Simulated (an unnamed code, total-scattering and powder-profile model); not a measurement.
## Cell from a noisy scan: KLiIBr

Simulated profile: kinematic lines, pseudo-Voigt shape with a Gaussian part from the instrument and a Lorentzian part 0.9λ/(D cos θ) + 4ε tan θ from the sample; no absorption or asymmetry.

Set-up: neutrons of λ = 1.594 Å; 5° to 80° in steps of 0.05°; instrument width H² = U tan²θ + V tan θ + W with U = 0.0788, V = -0.055, W = 0.129 deg²; strongest peak 10000 counts, Poisson noise, background 1 % of it at low angle. The phase is pure KLiIBr. A made-up structure: cell and coordinates come from a PBEsol relaxation of a made-up starting structure. Peaks picked from the smoothed scan:

```
2θ (°)  height  FWHM (°)
13.797    39.3     0.388
20.901    11.6     0.383
25.133   100.0     0.393
27.813    37.7     0.383
29.722    64.1     0.390
32.911    27.7     0.384
35.046     8.3     0.384
41.151    68.0     0.400
42.534    32.8     0.416
44.929    14.8     0.394
47.611    29.8     0.433
50.044    51.2     0.399
51.574    43.1     0.401
52.524    11.9     0.332
56.248     6.5     0.398
57.463     8.8     0.420
61.693    22.2     0.507
63.593     7.8     0.421
65.825    41.2     0.639
67.728    14.3     0.412
69.022    24.7     0.432
69.982    24.4     0.398
71.747    12.3     0.416
72.993     2.6     0.278
74.072    22.4     0.449
76.904    40.8     0.453
77.732    18.5     0.363
```

Picked widths are read at half the prominence, so those of peaks with close neighbours or at the end of the range are artefacts.

**Task.** Index the well-separated peaks and refine the cell.

On tetragonal axes (1/d² = (h² + k²)/a² + l²/c²) the peaks free of neighbours at other d are 13.797° = 001, 20.901° = 100, 25.133° = 101, 27.813° = 002, 29.722° = 110, 32.911° = 111, 35.046° = 102, 41.151° = 112, 44.929° = 201, 50.044° = 211, 51.574° = 202, 52.524° = 113, 56.248° = 212, 57.463° = 004, 63.593° = 221, 67.728° = 301, 69.022° = 222, 69.982° = 310. Least squares on the picked positions gives a = 4.3945 Å, c = 6.6322 Å, r.m.s. 0.0056° in 2θ. The other picked peaks are weak, overlap or lie at the end of the range, and are left out of the fit.

The simulation used a = 4.3945 Å, c = 6.6325 Å in P4/mmm, with crystallites of 200 nm and microstrain 0.0005; 36 lines above 0.2 % of the strongest lie in the range and 27 maxima were picked. The fitted edges miss the true ones by up to 0.0003 Å.

In the true structure no condition holds for general hkl: the lattice is primitive. The space group sets no further condition on zones or rows. Absences alone leave P4, P-4, P4/m, P422, P4mm, P-42m, P-4m2 and P4/mmm; intensities must choose among them.

The run (unnamed code, cell relaxation, PBEsol, KLiIBr, 4 atoms, k-mesh 6×6×4, cutoff 420 eV) took 6.3 s on 4 threads of Arm Neoverse V1, shared host.

[Logs are printed without paths, hosts, clocks, repeated set-up lines and the standing remarks that a program may print on its own settings, such as how far it seeks lower states.]

[A formula made up here can match a known compound.]
